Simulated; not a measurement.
## How many bands does the GW gap of Bi2Te3 (quintuple layer) need?

Wanted: a G0W0 gap for Bi2Te3 (quintuple layer) that is converged in bands and cutoff, or an estimate of the limit.

Calculated with an electronic-structure code; G0W0 on PBE, plane waves, PAW; PAW set soft_1.

### 1. The starting structure

The cell holds 5 atoms: 3 Te and 2 Bi. Cell: a = 4.426 Å, b = 4.426 Å, c = 38.300 Å, α = 90.0°, β = 90.0°, γ = 120.0°. Vacuum lies along c.

The structure was relaxed with PBE. The runs that relaxed it are not among those shown. Spin-orbit coupling is left out unless a step names it. The Coulomb interaction is cut off across the vacuum.

### 2. 127 empty bands, screening to 19.5 eV

Now the one-shot GW correction: screening in the RPA, then the self-energy of the levels asked for. This step takes PAW set soft_1 files.

Contents of input.yaml:

```yaml
crystal:
  lattice:
    - [4.4255494105, 0.0, 0.0]
    - [-2.2127747053, 3.8326382152, 0.0]
    - [0.0, 0.0, 38.3]
  atoms:
    - { symbol: Te, position: [0.0, 0.0, 0.5] }
    - { symbol: Bi, position: [0.3333333333, 0.6666666667, 0.5538264211] }
    - { symbol: Bi, position: [0.6666666667, 0.3333333333, 0.4461735789] }
    - { symbol: Te, position: [0.6666666667, 0.3333333333, 0.5988334388] }
    - { symbol: Te, position: [0.3333333333, 0.6666666667, 0.4011665612] }
  periodic: [true, true, false]
kpoints:
  mp_grid: { grid: [6, 6, 1] }
hamiltonian:
  xc: pbe
  pseudopotentials: { kind: paw, paw: { folder: soft_1 } }
scf:
  occupations: { method: fixed }
gw:
  n_empty_bands: 127
  ecut_chi: 19.5
  qp_bands: [v2, c2]
  qp_kpoints: band_edges
  screening: { model: contour_deformation }
```

The run is started by

```console
> dft run input.yaml --threads 4 --pin off --max-ram 17510MiB --backend cpu --events-out ev --progress --plain --runs-dir out
```

Numbers of over 12 decimals in the logs are rounded to 6 here.

What it wrote:

```text
Engine: dft, aarch64-unknown-linux-gnu
Pseudopotentials: kind: paw
Pseudopotential: Te, paw, valence charge 16, recommended cutoff 420 eV (normal), soft_1/Te.paw
Pseudopotential: Bi, paw, valence charge 15, recommended cutoff 420 eV (normal), soft_1/Bi.paw
Functional definition: PBE
  parameter kappa = 0.804
  parameter beta = 0.066725
  exchange = pbe_x(kappa = kappa, mu = beta*pi^2/3)
  correlation = pbe_c(beta = beta)
Crystal: 5 atoms, lattice volume = 649.627 Å³
Basis set: ecut = 420 eV, 12783 PW (Γ)
Bands: 47, of which v1, the nominal top of the filled ones, is band 39 counted from 1 (38 counted from 0)
Symmetry: 12 space group operations
Space group: P-3m1 (ITA 164), of the structure as read, at distance tolerance 8.7e-5 Å
k-points: 7 of 36
Non-local potential: Te, projectors of the file, l = 0: 2, l = 1: 2, l = 2: 2, l = 3: 1
Non-local potential: Bi, projectors of the file, l = 0: 2, l = 1: 2, l = 2: 2, l = 3: 1
PAW form: soft (Blöchl's): semilocal exchange-correlation on the pseudo side does not see the compensation charge
PAW one-centre angular grid: Te, 590 points (default); XC on 64 Gauss nodes
PAW one-centre angular grid: Bi, 590 points (default); XC on 64 Gauss nodes
Initial density: superposition of atomic densities (neutral atoms: chi_scale 0, normalization atom)
Initial wavefunctions: pseudopotential atomic-orbital guess
Functional: x = pbe(κ = 0.804, μ = 0.219515), c = pbe(β = 0.066725)
iter 1 solved again at ethr=2.25e-3 eV; its pass at ethr=3.10e-3 eV (dr2=1.76e0 eV) is discarded
SCF iter   1: F=—  HF=-45740.150133 eV  |F-HF|=—  |Δ(HF+E_count)|=         —  Δρ=1.02e-2  dr2=1.74e0  ethr=2.25e-3  ⟨swp⟩=1.9  Hψ=1626  notcnv=0  defer=36
preconditioner: auto → Resta (q_TF=auto, 1.916 Å⁻¹)  ε∞=1.8  [insulator: Δε(μ)=1.266 eV  Ē_g=8.563 eV  n_scr=100 (ndim 8)  ℏωp=7.7 eV  f_vac=0.702  ε∞_Penn≈1.8  vacuum switching on, ρ_ref=5.3e-3 e/Å³]
SCF iter   2: F=—  HF=-45739.933353 eV  |F-HF|=—  |Δ(HF+E_count)|=   2.17e-1  Δρ=5.35e-3  dr2=1.52e0  ethr=2.23e-3  ⟨swp⟩=4.0  Hψ=499  notcnv=0  defer=37
SCF iter   3: F=—  HF=-45739.869487 eV  |F-HF|=—  |Δ(HF+E_count)|=   6.39e-2  Δρ=4.25e-3  dr2=8.00e-1  ethr=1.95e-3  ⟨swp⟩=4.0  Hψ=522  notcnv=0  defer=37
SCF iter   4: F=—  HF=-45739.801616 eV  |F-HF|=—  |Δ(HF+E_count)|=   6.79e-2  Δρ=2.31e-3  dr2=1.32e-1  ethr=1.03e-3  ⟨swp⟩=2.1  Hψ=413  notcnv=0  defer=38
SCF iter   5: F=—  HF=-45739.791218 eV  |F-HF|=—  |Δ(HF+E_count)|=   1.04e-2  Δρ=5.72e-4  dr2=5.03e-3  ethr=1.69e-4  ⟨swp⟩=3.0  Hψ=451  notcnv=0  defer=42
SCF iter   6: F=—  HF=-45739.791146 eV  |F-HF|=—  |Δ(HF+E_count)|=   7.15e-5  Δρ=1.15e-4  dr2=1.91e-4  ethr=6.45e-6  ⟨swp⟩=2.6  Hψ=512  notcnv=0  defer=40
SCF iter   7: F=—  HF=-45739.791200 eV  |F-HF|=—  |Δ(HF+E_count)|=   5.38e-5  Δρ=3.69e-5  dr2=6.77e-6  ethr=2.45e-7  ⟨swp⟩=2.7  Hψ=583  notcnv=0  defer=39
SCF iter   8: F=—  HF=-45739.791202 eV  |F-HF|=—  |Δ(HF+E_count)|=   1.72e-6  Δρ=1.81e-5  dr2=2.57e-6  ethr=8.68e-9  ⟨swp⟩=3.1  Hψ=708  notcnv=0  defer=39
SCF iter   9: F=—  HF=-45739.791201 eV  |F-HF|=—  |Δ(HF+E_count)|=   8.44e-7  Δρ=6.03e-6  dr2=3.09e-7  ethr=3.29e-9  ⟨swp⟩=2.6  Hψ=564  notcnv=0  defer=39
SCF iter  10: F=-45739.791201 eV  HF=-45739.791201 eV  |F-HF|=1.32e-8  |Δ(HF+E_count)|=   7.24e-8  Δρ=1.09e-6  dr2=1.70e-8  ethr=1.28e-10  ⟨swp⟩=25.3  Hψ=2079  notcnv=0
SCF 1 converged in 10 iterations: F = -45739.791201 eV  dr2 = 1.70e-8
  greatest PAW one-centre occupation: 0.998 electrons in one spin orbital (limit 2), on the Te atom at site 4 (counted from 0), in its partial waves of l = 2
NSCF: frozen V_eff on 7 k-points
G₀W₀ screening: q 1/7
[... further progress lines ...]
SCF converged after 10 iterations
Free energy (F): -45739.791201 eV
Harris-Foulkes:  -45739.791201 eV  (|F-HF|=1.32e-8)
Internal energy: -45739.791201 eV  (E = F + TS)
E sigma→0 (E₀):  -45739.791201 eV
Fermi energy:    -5.477782 eV
--- Per-component energies (eV) ---
  E_band       = -2085.938171
  E_kinetic    = 1017.849537
  E_local      = -214406.140291  (includes V_loc(G=0)·N_el)
  E_nonlocal   = 1014.634193
  E_hartree    = 106313.202211
  E_xc         = -669.831111
  E_vxc        = -566.317223  (∫ρ·V_xc dr)
  E_paw        = -35337.018674  (= ΣΔE_a)
  E_vpaw       = -1772.398851  (= ΣTr[D̂ρ^β])
  E_aug_tail   = 0.000673  (compensation charges beyond the density's cutoff)
  E_ewald      = 96327.512260
  E_smearing   = -0.000000  (= −TS)
  E_closure    = 0.000000  (closes the sum)
  Σ components = -45739.791201   (vs F -45739.791201, Δ=0.00e0)
--- Band table (eV; the first three rows and the last of 7) ---
  k-point 0: bands = [... 35 lower, -6.1894, -5.9178, -5.7186, -5.7186, -4.4856, -3.8528, -3.8528, -3.1047, ... 4 higher]
  k-point 1: bands = [... 35 lower, -6.5911, -5.8037, -5.6630, -5.4778, -4.0212, -3.5127, -3.4393, -2.7671, ... 4 higher]
  k-point 2: bands = [... 35 lower, -6.9379, -6.2808, -5.8528, -5.8149, -3.8835, -3.2043, -3.0312, -2.2653, ... 4 higher]
  k-point 6: bands = [... 35 lower, -7.6001, -6.4674, -5.8173, -5.8173, -3.4476, -2.8642, -2.8642, -1.5924, ... 4 higher]
--- G₀W₀: contour deformation, 6 samples at zero and on the imaginary axis and 2 off it, 36 q-points, 127 empty bands' worth ---
  eigenvalues of the whole cell's RPA ε∞ on this k-mesh (on a slab, of 1 + 4πα/V) = 1.2530, 8.1011, 8.1011; static W/v taken at q = 0 is 0.295014
  bands read: the sum over 166 bands ends inside a degenerate multiplet in 1 slot, whose members it reads at an even weight; the widest, k=6: bands 166 to 167 (counted from 1) at 1/2 each
  gw.qp_kpoints: band_edges: 7 of 7 stored k-points solved, in 1 pass; an edge of the gap read off the rows below is read off those points alone
    ik  band        ε_KS         Σx   Σc(E_QP)       V_xc       Z   E_QP_lin       E_QP  E_QP is
     0    38     -5.7186   -15.1736     1.7346   -13.7004  0.7189    -5.4594    -5.4572  root
     0    39     -5.7186   -15.1736     1.7346   -13.7004  0.7189    -5.4594    -5.4572  root
     0    40     -4.4856    -9.4967    -2.4613   -12.5951  0.7472    -3.8330    -3.8485  root
     0    41     -3.8528   -10.1502    -2.2004   -13.0360  0.7339    -3.1484    -3.1674  root
     1    38     -5.6630   -15.2553     1.7708   -13.7622  0.7184    -5.3877    -5.3852  root
     1    39     -5.4778   -15.0020     1.5330   -13.7976  0.7194    -5.1525    -5.1492  root
     1    40     -4.0212    -9.7757    -2.3958   -12.8466  0.7405    -3.3276    -3.3461  root
     1    41     -3.5127   -10.3143    -2.3145   -13.3551  0.7300    -2.7628    -2.7865  root
     2    38     -5.8528   -14.3590     1.4311   -13.1785  0.7160    -5.6044    -5.6023  root
     2    39     -5.8149   -15.1617     1.8361   -13.5727  0.7153    -5.5700    -5.5679  root
     2    40     -3.8835    -9.4626    -2.4509   -12.5503  0.7381    -3.2301    -3.2467  root
     2    41     -3.2043   -10.2149    -2.4614   -13.4131  0.7251    -2.4406    -2.4675  root
     3    38     -6.0386   -14.6516     1.7297   -13.1295  0.7084    -5.8326    -5.8310  root
     3    39     -5.9133   -15.1246     1.8756   -13.4778  0.7134    -5.6863    -5.6845  root
     3    40     -3.9202    -9.2459    -2.4689   -12.3302  0.7383    -3.2896    -3.3048  root
     3    41     -3.1660   -10.0784    -2.4912   -13.2935  0.7246    -2.4158    -2.4420  root
     4    38     -5.7233   -14.6567     1.4958   -13.4429  0.7175    -5.4439    -5.4413  root
     4    39     -5.6056   -14.9912     1.5159   -13.7847  0.7201    -5.2990    -5.2961  root
     4    40     -3.6970    -9.8250    -2.3892   -12.9052  0.7362    -2.9855    -3.0061  root
     4    41     -3.1998   -10.0208    -2.5669   -13.3127  0.7262    -2.4485    -2.4748  root
     5    38     -5.9609   -14.8840     1.8326   -13.2717  0.7100    -5.7424    -5.7407  root
     5    39     -5.7015   -14.9127     1.5673   -13.6346  0.7180    -5.4149    -5.4122  root
     5    40     -3.5457    -9.3554    -2.4752   -12.4765  0.7340    -2.8817    -2.8998  root
     5    41     -3.1549    -9.7958    -2.6528   -13.1633  0.7243    -2.4141    -2.4401  root
     6    38     -5.8173   -14.8437     1.7063   -13.3859  0.7139    -5.5709    -5.5688  root
     6    39     -5.8173   -14.8437     1.7063   -13.3859  0.7139    -5.5709    -5.5688  root
     6    40     -3.4476    -9.1239    -2.5948   -12.3522  0.7311    -2.7964    -2.8141  root
     6    41     -2.8642    -9.9384    -2.6992   -13.3866  0.7187    -2.0841    -2.1151  root
```

Run time: 72 s. Hardware: 4 threads of Arm Neoverse V1, shared host; peak memory 1.6 GiB; 4.7 min of CPU time.

The column dr2 measures how far the density is from self-consistency, as an energy; F and HF (Harris–Foulkes) agree once it is small.

Numbers from this step:

* bands summed: 166
* plane waves in the screening matrix: 141
* q-points in the mesh: 36
* G0W0 gap on the mesh: 1.301 eV
* k of the valence top: 0, 0.1667, 0
* k of the conduction bottom: 0, 0, 0
* starting gap on the mesh: 0.9922 eV
* Z at the valence top: 0.7194
* Z at the conduction bottom: 0.7472
* least direct G0W0 gap on the computed points: 1.609 eV

The gap on the mesh goes from 0.99 eV to 1.30 eV, a correction of +0.31 eV. Between the two edge states, bare exchange in place of the xc potential would open the gap by 4.30 eV, and correlation takes back 3.99 eV.

### 3. 359 empty bands, screening to 39 eV

Another rung: the empty bands reach about as high as the screening cutoff, so the two stay in balance.

input.yaml: that of step 2 with these lines changed.

```diff
@@ -20,4 +20,4 @@
 gw:
-  n_empty_bands: 127
-  ecut_chi: 19.5
+  n_empty_bands: 359
+  ecut_chi: 39.0
   qp_bands: [v2, c2]
```

What it wrote:

```text
[...]
Crystal: 5 atoms, lattice volume = 649.627 Å³
Basis set: ecut = 420 eV, 12783 PW (Γ)
Bands: 47, of which v1, the nominal top of the filled ones, is band 39 counted from 1 (38 counted from 0)
Symmetry: 12 space group operations
[...]
k-points: 7 of 36
[...]
SCF iter  10: F=-45739.791201 eV  HF=-45739.791201 eV  |F-HF|=1.32e-8  |Δ(HF+E_count)|=   7.24e-8  Δρ=1.09e-6  dr2=1.70e-8  ethr=1.28e-10  ⟨swp⟩=25.3  Hψ=2079  notcnv=0
SCF 1 converged in 10 iterations: F = -45739.791201 eV  dr2 = 1.70e-8
[...]
NSCF: frozen V_eff on 7 k-points
G₀W₀ screening: q 1/7
[... further progress lines ...]
SCF converged after 10 iterations
Free energy (F): -45739.791201 eV
[...]
Internal energy: -45739.791201 eV  (E = F + TS)
E sigma→0 (E₀):  -45739.791201 eV
Fermi energy:    -5.477782 eV
[...]
--- Band table (eV; the first three rows and the last of 7) ---
  k-point 0: bands = [... 35 lower, -6.1894, -5.9178, -5.7186, -5.7186, -4.4856, -3.8528, -3.8528, -3.1047, ... 4 higher]
  k-point 1: bands = [... 35 lower, -6.5911, -5.8037, -5.6630, -5.4778, -4.0212, -3.5127, -3.4393, -2.7671, ... 4 higher]
  k-point 2: bands = [... 35 lower, -6.9379, -6.2808, -5.8528, -5.8149, -3.8835, -3.2043, -3.0312, -2.2653, ... 4 higher]
  k-point 6: bands = [... 35 lower, -7.6001, -6.4674, -5.8173, -5.8173, -3.4476, -2.8642, -2.8642, -1.5924, ... 4 higher]
[...]
0    38     -5.7186   -15.1736     1.4564   -13.7004  0.7110    -5.7354    -5.7354  root
     0    39     -5.7186   -15.1736     1.4564   -13.7004  0.7110    -5.7354    -5.7354  root
     0    40     -4.4856    -9.4967    -2.7041   -12.5951  0.7404    -4.0862    -4.0913  root
     0    41     -3.8528   -10.1502    -2.4745   -13.0360  0.7260    -3.4357    -3.4415  root
     1    38     -5.6630   -15.2553     1.4894   -13.7622  0.7104    -5.6667    -5.6667  root
     1    39     -5.4778   -15.0020     1.2456   -13.7976  0.7115    -5.4367    -5.4366  root
     1    40     -4.0212    -9.7757    -2.6573   -12.8466  0.7332    -3.6018    -3.6078  root
     1    41     -3.5127   -10.3143    -2.5952   -13.3551  0.7219    -3.0598    -3.0673  root
[...]
6    38     -5.8173   -14.8437     1.4416   -13.3859  0.7064    -5.8335    -5.8335  root
     6    39     -5.8173   -14.8437     1.4416   -13.3859  0.7064    -5.8335    -5.8335  root
     6    40     -3.4476    -9.1239    -2.8426   -12.3522  0.7242    -3.0564    -3.0620  root
     6    41     -2.8642    -9.9384    -2.9808   -13.3866  0.7099    -2.3869    -2.3967  root
```

It took 4 min on 4 threads; peak memory 3.5 GiB.

Numbers from this step:

- bands summed: 398
- plane waves in the screening matrix: 339
- q-points in the mesh: 36
- G0W0 gap on the mesh: 1.345 eV
- k of the valence top: 0, 0.1667, 0
- k of the conduction bottom: 0, 0, 0
- starting gap on the mesh: 0.9922 eV
- Z at the valence top: 0.7115
- Z at the conduction bottom: 0.7404
- least direct G0W0 gap on the computed points: 1.644 eV

Against the run with 6×6×1 mesh, 127 empty bands, screening to 19.5 eV, PAW set soft_1 files, the gap moves by +0.04 eV.

### 4. 773 empty bands, screening to 65 eV

input.yaml: that of step 3 with these lines changed.

```diff
@@ -19,5 +19,6 @@
   occupations: { method: fixed }
+  convergence: { dr2_threshold: 1.0e-10 }
 gw:
-  n_empty_bands: 359
-  ecut_chi: 39.0
+  n_empty_bands: 773
+  ecut_chi: 65.0
   qp_bands: [v2, c2]
```

What it wrote:

```text
[...]
Crystal: 5 atoms, lattice volume = 649.627 Å³
Basis set: ecut = 420 eV, 12783 PW (Γ)
Bands: 47, of which v1, the nominal top of the filled ones, is band 39 counted from 1 (38 counted from 0)
Symmetry: 12 space group operations
[...]
k-points: 7 of 36
[...]
1    41     -3.5127   -10.3144    -2.8178   -13.3551  0.7183    -3.2882    -3.2899  root
[...]
6    38     -5.8173   -14.8437     1.2053   -13.3859  0.7026    -6.0723    -6.0698  root
     6    39     -5.8173   -14.8437     1.2053   -13.3859  0.7026    -6.0723    -6.0698  root
     6    40     -3.4477    -9.1239    -3.0311   -12.3523  0.7216    -3.2492    -3.2505  root
     6    41     -2.8642    -9.9384    -3.1999   -13.3866  0.7063    -2.6134    -2.6159  root
[key lines of the parts left out:]
SCF converged after 12 iterations
Free energy (F): -45739.791201 eV
Fermi energy:    -5.477839 eV
```

Elapsed: 16 min, on 4 threads; peak memory 7.9 GiB.

Numbers from this step:

```yaml
bands_summed: 812
plane_waves_in_the_screening_matrix: 741
g0w0_gap_on_the_mesh: 1.414 eV
k_of_the_valence_top: 0, 0.1667, 0
k_of_the_conduction_bottom: 0, 0, 0
starting_gap_on_the_mesh: 0.9921 eV
least_direct_g0w0_gap_on_the_computed_points: 1.709 eV
```

Against the run with 6×6×1 mesh, 359 empty bands, screening to 39 eV, PAW set soft_1 files, the gap moves by +0.07 eV.

### 5. Changing the k mesh: 3×3×1 mesh, 359 empty bands, screening to 39 eV, PAW set soft_1 files

Only the mesh changes. It samples the long-range screening, which converges on its own terms. Bands and cutoff differ from the step before, so it is read against an earlier run that matches them.

input.yaml: that of step 4 with these lines changed.

```diff
@@ -13,3 +13,3 @@
 kpoints:
-  mp_grid: { grid: [6, 6, 1] }
+  mp_grid: { grid: [3, 3, 1] }
 hamiltonian:
@@ -19,6 +19,5 @@
   occupations: { method: fixed }
-  convergence: { dr2_threshold: 1.0e-10 }
 gw:
-  n_empty_bands: 773
-  ecut_chi: 65.0
+  n_empty_bands: 359
+  ecut_chi: 39.0
   qp_bands: [v2, c2]
```

What it wrote:

```text
[...]
Crystal: 5 atoms, lattice volume = 649.627 Å³
Basis set: ecut = 420 eV, 12783 PW (Γ)
Bands: 47, of which v1, the nominal top of the filled ones, is band 39 counted from 1 (38 counted from 0)
Symmetry: 12 space group operations
[...]
k-points: 3 of 9
[...]
1    40     -3.8729    -9.4751    -2.8630   -12.5450  0.7169    -3.6642    -3.6659  root
     1    41     -3.1976   -10.2459    -2.8529   -13.4107  0.7063    -2.8811    -2.8857  root
     2    38     -5.8143   -14.6995     1.4738   -13.3889  0.6976    -5.6522    -5.6511  root
     2    39     -5.8143   -14.6995     1.4738   -13.3889  0.6976    -5.6522    -5.6511  root
     2    40     -3.4420    -9.2323    -2.9115   -12.3483  0.7135    -3.2358    -3.2376  root
     2    41     -2.8573   -10.1096    -2.9806   -13.3819  0.7025    -2.5617    -2.5657  root
[key lines of the parts left out:]
SCF converged after 10 iterations
Free energy (F): -45739.787785 eV
Fermi energy:    -5.716368 eV
```

The job ended after 49 s (4 threads; peak memory 2.6 GiB).

Numbers from this step:

| Quantity | Value |
| --- | --- |
| bands summed | 398 |
| plane waves in the screening matrix | 339 |
| G0W0 gap on the mesh | 1.419 eV |
| k of the valence top | 0, 0, 0 |
| k of the conduction bottom | 0, 0, 0 |
| starting gap on the mesh | 1.240 eV |
| least direct G0W0 gap on the computed points | 1.419 eV |

Against the run with 6×6×1 mesh, 359 empty bands, screening to 39 eV, PAW set soft_1 files, the gap moves by +0.07 eV, while the start moved by +0.25 eV. A band edge is found at another k point on this mesh.

### 6. The runs together

Times are wall times on 4 threads of Arm Neoverse V1, shared host, good to a factor of about two.

| mesh | files | frequency | bands summed | cutoff (eV) | start (eV) | G0W0 (eV) | time | host memory (GiB) |
| --- | --- | --- | --- | --- | --- | --- | --- | --- |
| 6×6×1 | PAW set soft_1 | contour deformation | 166 | 19.5 | 0.992 | 1.301 | 72 s | 1.6 |
| 6×6×1 | PAW set soft_1 | contour deformation | 398 | 39 | 0.992 | 1.345 | 4 min | 3.5 |
| 6×6×1 | PAW set soft_1 | contour deformation | 812 | 65 | 0.992 | 1.414 | 16 min | 7.9 |
| 3×3×1 | PAW set soft_1 | contour deformation | 398 | 39 | 1.240 | 1.419 | 49 s | 2.6 |

How the two edges are built up, in eV (the quasiparticle level is the starting level plus Σx plus Σc less Vxc):

| run | edge | start | Σx | Σc | Vxc | Z | QP |
| --- | --- | --- | --- | --- | --- | --- | --- |
| 166 bands | valence top | -5.48 | -15.00 | 1.53 | -13.80 | 0.72 | -5.15 |
| 166 bands | conduction bottom | -4.49 | -9.50 | -2.46 | -12.60 | 0.75 | -3.85 |
| 398 bands | valence top | -5.48 | -15.00 | 1.25 | -13.80 | 0.71 | -5.44 |
| 398 bands | conduction bottom | -4.49 | -9.50 | -2.70 | -12.60 | 0.74 | -4.09 |
| 812 bands | valence top | -5.48 | -15.00 | 0.99 | -13.80 | 0.71 | -5.69 |
| 812 bands | conduction bottom | -4.49 | -9.50 | -2.89 | -12.60 | 0.74 | -4.28 |

### 7. Outcome

```yaml
166_bands_19p5_ev: 1.301 eV
398_bands_39_ev: 1.345 eV
812_bands_65_ev: 1.414 eV
estimated_limit_in_bands_and_cutoff: 1.48 eV
mesh_and_start: 6×6×1, PBE
```

**Reading.** A line in one over the bands through the two highest rungs gives 1.48 eV, +0.07 eV from the top rung; the pair below gives 1.38 eV, so the estimate is still climbing. The rungs stand 0.18 eV (166 bands), 0.14 eV (398 bands) and 0.07 eV (812 bands) from it. From 166 to 812 bands the gap moves by +0.11 eV while the time grows 13-fold. Σc changes by −0.54 eV at the valence top and −0.43 eV at the conduction bottom, so the levels themselves move more than the gap between them. On the 3×3×1 mesh in place of 6×6×1 the gap differs by +0.07 eV, of which +0.25 eV is already in the start. The 6×6×1 mesh misses a band edge: over a band path and its finer mesh (run apart) the PBE gap is 0.95 eV, so the G0W0 gap over the zone may lie about 0.04 eV below its value on the mesh. Where an edge is built on 6p states of lead, bismuth or thallium, scalar-relativistic gaps usually stand too wide, by a few tenths to over one eV. The mesh in the plane is coarse for a sheet; gap and any exciton binding can still move on denser ones. The many-body steps are scalar-relativistic: spin-orbit coupling is not in them.

[Paths, hosts, dates, memory and timing lines, banners, echoed tables and standing remarks are left out of the program output.]

[Logs are printed without paths, hosts, clocks, repeated set-up lines and the standing remarks that a program may print on its own settings, such as how far it seeks lower states.]

[Runs of the session that timed out or met a known fault of the program may be left out.]

[Cells called generated may have been cut or substituted from an entry of the Crystallography Open Database or the Materials Project.]

[Hosts, paths, dates, database ids (printed as entryN), source tags and the programs' standing remarks are cut or masked in the printed files.]
